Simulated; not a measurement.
# NaCl (001) on Pt(100): work function and capacitance, part 2 of 7

Wanted: Δφ, ε and EOT of NaCl (001) on Pt(100).

Plane-wave DFT, LDA, built-in PAW.

So far, work function, upper face (eV): step 2 (the bare metal) 5.93.

## 3. Film on the metal, relaxed, 10 atoms, units 1

System of this step: 1 unit of NaCl (001) on Pt(100). The cell holds 10 atoms: 8 Pt, 1 Na and 1 Cl. Its edges and angles: a = 3.988 Å, b = 3.988 Å, c = 26.299 Å, α = 90.0°, β = 90.0°, γ = 90.0°. Regions: metal, 8 atoms (8 Pt); film, 2 atoms (1 Na and 1 Cl). Vacuum lies along c.

The structure is relaxed first, because levels and dipoles at a surface follow the positions of the outer atoms.

The input, input.yaml:

```yaml
crystal:
  lattice:
    - [3.98808225, 0.0, 0.0]
    - [0.0, 3.98808225, 0.0]
    - [0.0, 0.0, 26.2985579779]
  atoms:
    - { symbol: Pt, position: [0.0, 0.5, 0.3422240873] }
    - { symbol: Pt, position: [0.5, 0.0, 0.3422240873] }
    - { symbol: Pt, position: [0.0, 0.0, 0.4157332886] }
    - { symbol: Pt, position: [0.5, 0.5, 0.4157332886] }
    - { symbol: Pt, position: [0.0, 0.5, 0.4892424899] }
    - { symbol: Pt, position: [0.5, 0.0, 0.4892424899] }
    - { symbol: Pt, position: [0.0, 0.0, 0.5627516912] }
    - { symbol: Pt, position: [0.5, 0.5, 0.5627516912] }
    - { symbol: Na, position: [0.5, 0.5, 0.6577759127] }
    - { symbol: Cl, position: [0.0, 0.0, 0.6577759127] }
kpoints:
  mp_grid: { grid: [8, 8, 1] }
hamiltonian:
  xc: lda
scf:
  occupations: { method: fermi_dirac, width: 0.1 }
  convergence: { dr2_threshold: 1.0e-09 }
efield:
  axis: 3
  dipole_correction: true
  ramp_position: 0.97
  ramp_width: 0.06
relax:
  f_tol: 0.005
  max_steps: 90
  constraints: [{ sites: [0, 1, 2, 3] }]
output:
  write_potential: true
  write_density: true
  volumetric_format: npy
```

Command:

```
> dft run input.yaml --threads 4 --pin off --max-ram 12288MiB --backend cpu --events-out ev --progress --plain --runs-dir out
```

Numbers of over 12 decimals in the logs are rounded to 6 here.

Output:

```text
[...]
Crystal: 10 atoms, lattice volume = 418.273 Å³
Basis set: ecut = 420 eV, 8183 PW (Γ)
Bands: 96, of which v1, the nominal top of the filled ones, is band 80 counted from 1 (79 counted from 0)
Symmetry: 8 space group operations
[...]
k-points: 15 of 64
[...]
SCF iter   1: F=—  HF=-100469.343572 eV  |F-HF|=—  |Δ(HF+E_count)|=         —  Δρ=1.29e-2  dr2=8.54e0  ethr=1.77e-3  p=0.235 e·Å  D=1.02e-1 V/Å  ΔV_dip=-2.68 eV  dr2_dipole=2.22e0  V_vac-E_F(+/−)=2.70/5.37 eV  ⟨swp⟩=7.7  Hψ=6035  notcnv=0  defer=26
[...]
SCF iter  13: F=-100469.184634 eV  HF=-100469.184634 eV  |F-HF|=1.75e-10  |Δ(HF+E_count)|=   2.43e-9  Δρ=2.40e-7  dr2=5.61e-10  ethr=1.00e-12  p=0.237 e·Å  D=1.03e-1 V/Å  ΔV_dip=-2.70 eV  dr2_dipole=2.02e-11  V_vac-E_F(+/−)=3.31/6.00 eV  ⟨swp⟩=7.9  Hψ=7954  notcnv=0
SCF 1 converged in 13 iterations: F = -100469.184634 eV  dr2 = 5.61e-10
[...]
relax step   1: F+E_penalty+E_count = -100469.18463351 eV  Δ(F+E_penalty+E_count) = +0.000e0 eV  max|allowed force component| = 2.451e0 eV/Å  Δτ_max = 0.0000 Å  (13 SCF iters, accepted)
[...]
SCF iter  13: F=-100469.488425 eV  HF=-100469.488425 eV  |F-HF|=4.80e-10  |Δ(HF+E_count)|=  9.17e-10  Δρ=2.54e-7  dr2=7.84e-10  ethr=1.00e-12  p=0.231 e·Å  D=9.98e-2 V/Å  ΔV_dip=-2.63 eV  dr2_dipole=5.91e-12  V_vac-E_F(+/−)=3.36/5.99 eV  ⟨swp⟩=7.3  Hψ=9068  notcnv=0
SCF 2 converged in 13 iterations: F = -100469.488425 eV  dr2 = 7.84e-10
[...]
relax step   2: F+E_penalty+E_count = -100469.48842531 eV  Δ(F+E_penalty+E_count) = -3.038e-1 eV  max|allowed force component| = 5.393e-1 eV/Å  Δτ_max = 0.1997 Å  (13 SCF iters, accepted)
[...]
SCF iter  12: F=-100469.519646 eV  HF=-100469.519646 eV  |F-HF|=8.73e-11  |Δ(HF+E_count)|=   1.38e-9  Δρ=2.49e-7  dr2=5.65e-10  ethr=1.00e-12  p=0.242 e·Å  D=1.05e-1 V/Å  ΔV_dip=-2.75 eV  dr2_dipole=2.75e-11  V_vac-E_F(+/−)=3.22/5.97 eV  ⟨swp⟩=8.7  Hψ=8584  notcnv=0
SCF 3 converged in 12 iterations: F = -100469.519646 eV  dr2 = 5.65e-10
relax step   3: F+E_penalty+E_count = -100469.51964640 eV  Δ(F+E_penalty+E_count) = -3.122e-2 eV  max|allowed force component| = 8.408e-2 eV/Å  Δτ_max = 0.0979 Å  (12 SCF iters, accepted)
[...]
relax step   4: F+E_penalty+E_count = -100469.52092482 eV  Δ(F+E_penalty+E_count) = -1.278e-3 eV  max|allowed force component| = 9.431e-3 eV/Å  Δτ_max = 0.0190 Å  (10 SCF iters, accepted)
SCF iter   1: F=—  HF=-100469.520388 eV  |F-HF|=—  |Δ(HF+E_count)|=         —  Δρ=7.77e-5  dr2=6.98e-5  ethr=2.00e-7  p=0.239 e·Å  D=1.04e-1 V/Å  ΔV_dip=-2.72 eV  dr2_dipole=3.13e-5  V_vac-E_F(+/−)=3.25/5.97 eV  ⟨swp⟩=2.0  Hψ=2467  notcnv=0  defer=60
[...]
SCF iter   8: F=-100469.520944 eV  HF=-100469.520944 eV  |F-HF|=2.04e-10  |Δ(HF+E_count)|=  6.26e-10  Δρ=1.48e-7  dr2=2.17e-10  ethr=1.00e-12  p=0.238 e·Å  D=1.03e-1 V/Å  ΔV_dip=-2.71 eV  dr2_dipole=1.91e-14  V_vac-E_F(+/−)=3.26/5.97 eV  ⟨swp⟩=7.9  Hψ=7927  notcnv=0
SCF 5 converged in 8 iterations: F = -100469.520944 eV  dr2 = 2.17e-10
[...]
relax step   5: F+E_penalty+E_count = -100469.52094430 eV  Δ(F+E_penalty+E_count) = -1.948e-5 eV  max|allowed force component| = 2.786e-3 eV/Å  Δτ_max = 0.0018 Å  (8 SCF iters, accepted)
NSCF: frozen V_eff on 15 k-points
[...]
SCF converged after 8 iterations
Free energy (F): -100469.520944 eV
[...]
Internal energy: -100469.100150 eV  (E = F + TS)
E sigma→0 (E₀):  -100469.310547 eV
Entropy (-TS):   -0.420794 eV (-42.079 meV/atom)
Fermi energy:    4.231639 eV
Dipole field:    D = 0.103006 V/Å  (p = 0.238101 e·Å, saw-weighted, corrected)
Work function:   Φ+ = 3.2639 eV   Φ− = 5.9728 eV
[...]
--- Forces (eV/Å), atoms counted from 1 ---
  atom   1  Pt     0.00000000     0.00000000     0.85268965
  atom   2  Pt    -0.00000000     0.00000000     0.85268965
  atom   3  Pt     0.00000000     0.00000000    -0.90129148
  atom   4  Pt    -0.00000000     0.00000000    -0.80270799
  atom   5  Pt     0.00000000     0.00000000    -0.00266108
  atom   6  Pt     0.00000000     0.00000000    -0.00266108
  atom   7  Pt    -0.00000000     0.00000000     0.00278590
  atom   8  Pt    -0.00000000     0.00000000     0.00078194
  atom   9  Na    -0.00000000     0.00000000    -0.00086685
  atom  10  Cl    -0.00000000     0.00000000     0.00134955
  max |Σ_I F_I| component: 1.08e-4 eV/Å
--- Band table (eV; the first three rows and the last of 15) ---
  k-point 0: bands = [... 76 lower, 4.3240, 4.3551, 4.4079, 4.4079, 4.4599, 4.8027, 5.0577, 5.1320, ... 12 higher]
  k-point 1: bands = [... 76 lower, 3.9482, 4.1568, 4.2138, 4.3454, 4.3715, 4.5849, 4.8411, 5.4424, ... 12 higher]
  k-point 2: bands = [... 76 lower, 3.6962, 3.7228, 3.9486, 4.0141, 4.3847, 4.5171, 4.6100, 4.7159, ... 12 higher]
  k-point 14: bands = [... 76 lower, 4.1747, 4.1747, 4.2269, 4.3582, 4.8689, 5.2024, 5.2024, 5.4431, ... 12 higher]
--- Relaxed structure (5 steps of the walk, 5 accepted, 0 SCFs on fresh bases) ---
  F+E_penalty+E_count = -100469.52094430 eV   max|allowed force component| = 2.786e-3 eV/Å
  atoms:
    - { symbol: Pt, position: [0.0, 0.5, 0.3422240873] }
    - { symbol: Pt, position: [0.5, 0.0, 0.3422240873] }
    - { symbol: Pt, position: [0.0, 0.0, 0.4157332886] }
    - { symbol: Pt, position: [0.5, 0.5, 0.4157332886] }
    - { symbol: Pt, position: [0, 0.5, 0.485927] }
    - { symbol: Pt, position: [0.5, 0.0, 0.485927] }
    - { symbol: Pt, position: [0, 0.0, 0.561018] }
    - { symbol: Pt, position: [0.5, 0.5, 0.552060] }
    - { symbol: Na, position: [0.5, 0.5, 0.656170] }
    - { symbol: Cl, position: [0, 0.0, 0.656810] }
```

Elapsed: 87 s, on 4 threads of Arm Neoverse V1, shared host; peak memory 1.2 GiB.

The steps of the relaxation:

```csv
step,energy less that of the first step (eV),largest force component (eV/Å)
1,0.0000,2.4513
2,-0.3038,0.5393
3,-0.3350,0.0841
4,-0.3363,0.0094
5,-0.3363,0.0028
```

Forces are held to the 8 operations that the run works with; a distortion that breaks them can't arise in this run.

The atoms that moved most (Å):

```csv
atom,dx,dy,dz,length
Pt8,0.000,0.000,-0.281,0.281
Pt5,0.000,0.000,-0.087,0.087
Pt6,0.000,0.000,-0.087,0.087
Pt7,0.000,0.000,-0.046,0.046
Na9,0.000,0.000,-0.042,0.042
Cl10,0.000,0.000,-0.025,0.025
```

The relaxed structure:

```cif
data_structure
_symmetry_space_group_name_H-M 'P 1'
_symmetry_Int_Tables_number 1
_cell_length_a 3.9881
_cell_length_b 3.9881
_cell_length_c 26.2986
_cell_angle_alpha 90.000
_cell_angle_beta 90.000
_cell_angle_gamma 90.000
_cell_volume 418.27
loop_
_atom_site_label
_atom_site_type_symbol
_atom_site_fract_x
_atom_site_fract_y
_atom_site_fract_z
_atom_site_occupancy
Pt1 Pt 0.00000 0.50000 0.34222 1
Pt2 Pt 0.50000 0.00000 0.34222 1
Pt3 Pt 0.00000 0.00000 0.41573 1
Pt4 Pt 0.50000 0.50000 0.41573 1
Pt5 Pt 0.00000 0.50000 0.48593 1
Pt6 Pt 0.50000 0.00000 0.48593 1
Pt7 Pt 0.00000 0.00000 0.56102 1
Pt8 Pt 0.50000 0.50000 0.55206 1
Na9 Na 0.50000 0.50000 0.65617 1
Cl10 Cl 0.00000 0.00000 0.65681 1
```

This step gave:

```
energy at zero smearing        : -100469.3105 eV
work function, upper face      : 3.264 eV
work function, lower face      : 5.973 eV
dipole along the normal        : 0.2381 e·Å
step between the vacuum levels : -2.709 eV
```

Running mean over 1.933 and then 2.82 Å of the planar mean; the ramp of the sawtooth is left out. The electron's electrostatic potential energy less the Fermi level by z:

z (Å), electron's electrostatic potential energy less the Fermi level (eV) and a bar from the least value:
```
        4        6.0 ##############################
        5        6.0 ##############################
        6        5.7 ##############################
        7        3.1 #########################
        8       -2.6 ################
        9       -8.3 #######
       10      -11.3 ##
       11      -12.1 #
       12      -12.4 
       13      -12.4 
       14      -11.3 ##
       15       -7.8 #######
       16       -4.8 ############
       17       -2.7 ################
       18       -1.2 ##################
       19        1.3 ######################
       20        3.0 #########################
       21        3.3 ##########################
       22        3.3 ##########################
       23        3.3 ##########################
```

The relaxation took 5 steps and lowered the energy by 0.34 eV; the largest force on the free atoms ends at 0.0028 eV/Å.

The work function is now 3.26 eV, -2.67 eV from the bare metal.

## 4. Atoms held, 10 atoms, units 1, field 0.1 V/Å

A sawtooth potential applies the field, turning back in the middle of the vacuum. With the dipole correction the typed value is the field outside the slab. The induced dipole is small, so the SCF threshold is tight.

The input, input.yaml:

```yaml
crystal:
  lattice:
    - [3.98808225, 0.0, 0.0]
    - [0.0, 3.98808225, 0.0]
    - [0.0, 0.0, 26.2985579779]
  atoms:
    - { symbol: Pt, position: [0.0, 0.5, 0.3422240873] }
    - { symbol: Pt, position: [0.5, 0.0, 0.3422240873] }
    - { symbol: Pt, position: [0.0, 0.0, 0.4157332886] }
    - { symbol: Pt, position: [0.5, 0.5, 0.4157332886] }
    - { symbol: Pt, position: [0.0, 0.5, 0.4859273049] }
    - { symbol: Pt, position: [0.5, 0.0, 0.4859273049] }
    - { symbol: Pt, position: [0.0, 0.0, 0.561017545] }
    - { symbol: Pt, position: [0.5, 0.5, 0.5520604053] }
    - { symbol: Na, position: [0.5, 0.5, 0.6561697926] }
    - { symbol: Cl, position: [0.0, 0.0, 0.6568095013] }
kpoints:
  mp_grid: { grid: [8, 8, 1] }
hamiltonian:
  xc: lda
scf:
  occupations: { method: fermi_dirac, width: 0.1 }
  convergence: { dr2_threshold: 1.0e-10 }
efield:
  axis: 3
  dipole_correction: true
  ramp_position: 0.9741
  ramp_width: 0.0617
  amplitude: 0.1
output:
  write_potential: true
  write_density: true
  volumetric_format: npy
```

Output:

```text
[...]
Crystal: 10 atoms, lattice volume = 418.273 Å³
Basis set: ecut = 420 eV, 8183 PW (Γ)
Bands: 96, of which v1, the nominal top of the filled ones, is band 80 counted from 1 (79 counted from 0)
Symmetry: 8 space group operations
[...]
k-points: 15 of 64
[...]
SCF iter   1: F=—  HF=-100473.472675 eV  |F-HF|=—  |Δ(HF+E_count)|=         —  Δρ=5.54e-2  dr2=1.78e1  ethr=3.10e-3  p=0.097 e·Å  D=4.21e-2 V/Å  ΔV_dip=-1.11 eV  dr2_dipole=5.14e-3  V_vac-E_F(+/−)=5.61/4.31 eV  ⟨swp⟩=7.9  Hψ=6156  notcnv=0  defer=29
[...]
SCF iter  17: F=-100469.549407 eV  HF=-100469.549407 eV  |F-HF|=2.76e-10  |Δ(HF+E_count)|=  1.31e-10  Δρ=5.81e-8  dr2=3.23e-11  ethr=1.00e-12  p=0.331 e·Å  D=1.43e-1 V/Å  ΔV_dip=-3.77 eV  dr2_dipole=3.05e-15  V_vac-E_F(+/−)=3.96/5.32 eV  ⟨swp⟩=2.0  Hψ=2678  notcnv=0
SCF 1 converged in 17 iterations: F = -100469.549407 eV  dr2 = 3.23e-11
[...]
SCF converged after 17 iterations
Free energy (F): -100469.549407 eV
[...]
Internal energy: -100469.128915 eV  (E = F + TS)
E sigma→0 (E₀):  -100469.339161 eV
Entropy (-TS):   -0.420493 eV (-42.049 meV/atom)
Fermi energy:    4.212274 eV
Dipole field:    D = 0.143247 V/Å  (p = 0.331119 e·Å, saw-weighted, corrected)
Work function:   not extracted (applied field tilts the vacuum); planar V_es + V_field profile in the machine report
[...]
--- Band table (eV; the first three rows and the last of 15) ---
  k-point 0: bands = [... 76 lower, 4.3044, 4.3357, 4.3884, 4.3884, 4.4405, 4.7833, 5.0507, 5.1123, ... 12 higher]
  k-point 1: bands = [... 76 lower, 3.9282, 4.1362, 4.1944, 4.3256, 4.3520, 4.5654, 4.8215, 5.4452, ... 12 higher]
  k-point 2: bands = [... 76 lower, 3.6762, 3.7035, 3.9292, 3.9946, 4.3653, 4.4974, 4.5905, 4.7012, ... 12 higher]
  k-point 14: bands = [... 76 lower, 4.1553, 4.1553, 4.2072, 4.3387, 4.8493, 5.1839, 5.1839, 5.4221, ... 12 higher]
```

Elapsed: 31 s, on 4 threads; peak memory 1.4 GiB; 2.1 min of CPU time.

Numbers from this step:

| Item | Value |
| --- | --- |
| energy at zero smearing | -100469.3392 eV |
| dipole along the normal | 0.3311 e·Å |

The dipole is 0.331 e·Å.

## 5. Single point, 10 atoms, units 1, field -0.1 V/Å

Edit input.yaml of step 4 so:

```diff
@@ -28,3 +28,3 @@
   ramp_width: 0.0617
-  amplitude: 0.1
+  amplitude: -0.1
 output:
```

Output:

```text
[...]
Crystal: 10 atoms, lattice volume = 418.273 Å³
Basis set: ecut = 420 eV, 8183 PW (Γ)
Bands: 96, of which v1, the nominal top of the filled ones, is band 80 counted from 1 (79 counted from 0)
Symmetry: 8 space group operations
[...]
k-points: 15 of 64
[...]
SCF iter   1: F=—  HF=-100473.403621 eV  |F-HF|=—  |Δ(HF+E_count)|=         —  Δρ=5.51e-2  dr2=1.74e1  ethr=3.10e-3  p=-0.097 e·Å  D=-4.19e-2 V/Å  ΔV_dip=1.10 eV  dr2_dipole=3.70e-3  V_vac-E_F(+/−)=4.29/5.60 eV  ⟨swp⟩=8.0  Hψ=6162  notcnv=0  defer=20
[...]
SCF iter  16: F=-100469.501796 eV  HF=-100469.501796 eV  |F-HF|=1.89e-10  |Δ(HF+E_count)|=  4.37e-11  Δρ=1.04e-7  dr2=9.66e-11  ethr=1.00e-12  p=0.145 e·Å  D=6.26e-2 V/Å  ΔV_dip=-1.65 eV  dr2_dipole=7.89e-14  V_vac-E_F(+/−)=2.51/6.58 eV  ⟨swp⟩=12.6  Hψ=4761  notcnv=0
SCF 1 converged in 16 iterations: F = -100469.501796 eV  dr2 = 9.66e-11
[...]
SCF converged after 16 iterations
Free energy (F): -100469.501796 eV
[...]
Internal energy: -100469.080689 eV  (E = F + TS)
E sigma→0 (E₀):  -100469.291243 eV
Entropy (-TS):   -0.421107 eV (-42.111 meV/atom)
Fermi energy:    4.276043 eV
Dipole field:    D = 0.062649 V/Å  (p = 0.144815 e·Å, saw-weighted, corrected)
Work function:   not extracted (applied field tilts the vacuum); planar V_es + V_field profile in the machine report
[...]
--- Band table (eV; the first three rows and the last of 15) ---
  k-point 0: bands = [... 76 lower, 4.3685, 4.3994, 4.4525, 4.4525, 4.5042, 4.8473, 5.0849, 5.1768, ... 12 higher]
  k-point 1: bands = [... 76 lower, 3.9932, 4.2025, 4.2581, 4.3900, 4.4161, 4.6295, 4.8858, 5.4590, ... 12 higher]
  k-point 2: bands = [... 76 lower, 3.7413, 3.7672, 3.9930, 4.0587, 4.4291, 4.5619, 4.6545, 4.7552, ... 12 higher]
  k-point 14: bands = [... 76 lower, 4.2191, 4.2191, 4.2717, 4.4028, 4.9136, 5.2460, 5.2460, 5.4892, ... 12 higher]
```

The job ended after 31 s (4 threads; peak memory 1.4 GiB).

Numbers from this step:

- energy at zero smearing: -100469.2912 eV
- dipole along the normal: 0.1448 e·Å

The dipole is 0.145 e·Å.

## 6. Response with the atoms held, 10 atoms, units 1

This step: plane-wave DFT, LDA, built-in PAW; a film on a metal in a field, atoms held.

The two fields give this film's response with the atoms held: the electronic part.

This step gave:

* equivalent conductor thickness p/(ε₀AE): 10.60 Å
* distance between the outer atoms: 8.273 Å
* vacuum-equivalent thickness: -0.8151 Å
* film thickness: 2.519 Å

Local field over the applied field, running mean. From the potentials at -0.1 and 0.1 V/Å; running mean over 1.933 and then 2.82 Å. Table of local field over applied field by z:

```csv
z (Å),local field over applied field
4.5,0.994
5.0,0.983
5.5,0.956
6.0,0.899
6.5,0.800
7.0,0.666
7.5,0.506
8.0,0.344
8.5,0.202
9.0,0.0971
9.5,0.0335
10.0,0.00597
10.5,5.0e-4
11.0,0.00176
11.5,0.00214
12.0,0.00130
12.5,3.1e-4
13.0,-1.3e-4
13.5,0.00323
14.0,0.0150
14.5,0.0360
15.0,0.0638
15.5,0.0943
16.0,0.127
16.5,0.169
17.0,0.229
17.5,0.314
18.0,0.424
18.5,0.552
19.0,0.685
19.5,0.802
20.0,0.892
20.5,0.948
21.0,0.977
21.5,0.990
22.0,0.996
```

The induced electron density oscillates, so the rows of the table below give means over windows of 1 Å about each position, cut where the curve ends. Its maxima inside the range that stand out by 2 % of the span (Å: e/Å³ per V/Å): 7.9: 0.00430, 8.9: 3.2e-4, 9.6: -9.2e-5, 10.5: 2.6e-4, 11.2: 1.9e-4, 13.4: 2.5e-4, 14.5: 5.7e-4, 15.0: 2.0e-5, 16.5: 5.8e-4, 17.2: 3.8e-4. Its minima: 8.6: -2.8e-4, 9.4: -3.0e-4, 9.9: -2.7e-4, 11.0: -2.4e-4, 12.7: -1.4e-4, 14.0: -4.5e-4, 14.8: -4.8e-4, 15.5: -0.00190, 16.9: 2.0e-4, 18.3: -0.00335.

Electrons, planar mean, per unit field. Table of induced electron density by z; means over each step:

```csv
z (Å),induced electron density (e/Å³ per V/Å)
5,4.0e-5
6,3.4e-4
7,0.00193
8,0.00330
9,-3.2e-5
10,-1.0e-4
11,4.6e-5
12,1.7e-5
13,2.5e-5
14,-3.2e-5
15,-5.5e-4
16,-4.8e-4
17,2.6e-4
18,-0.00246
19,-0.00182
20,-4.0e-4
21,-6.9e-5
22,-1.4e-5
```

By hand: between -0.1 and 0.1 V/Å the dipole changes by 0.1863 e·Å, a slope of 0.9315 e·Å²/V. A perfect conductor of thickness t has p = ε₀AEt, so t = 180.95 × 0.9315 / 15.905 = 10.60 Å (e/ε₀ = 180.95 V·Å, A in Å²).

From the metal's top layer to the film's top atom it is 2.5 Å, gap included. Seen from far outside, the potential is that of a bare conductor whose surface lies 0.82 Å over the top atom: the vacuum-equivalent thickness, -0.82 Å.

[end of part 2 of 7]

[Logs are printed without paths, hosts, clocks, repeated set-up lines and the standing remarks that a program may print on its own settings, such as how far it seeks lower states.]

[Hosts, paths, dates, database ids (printed as entryN), source tags and the programs' standing remarks are cut or masked in the printed files.]

[Maps of the electrostatic potential energy from the program leave out the sawtooth potential of an applied field or a dipole correction, so their vacuum need not be flat; planar profiles and work functions include it.]
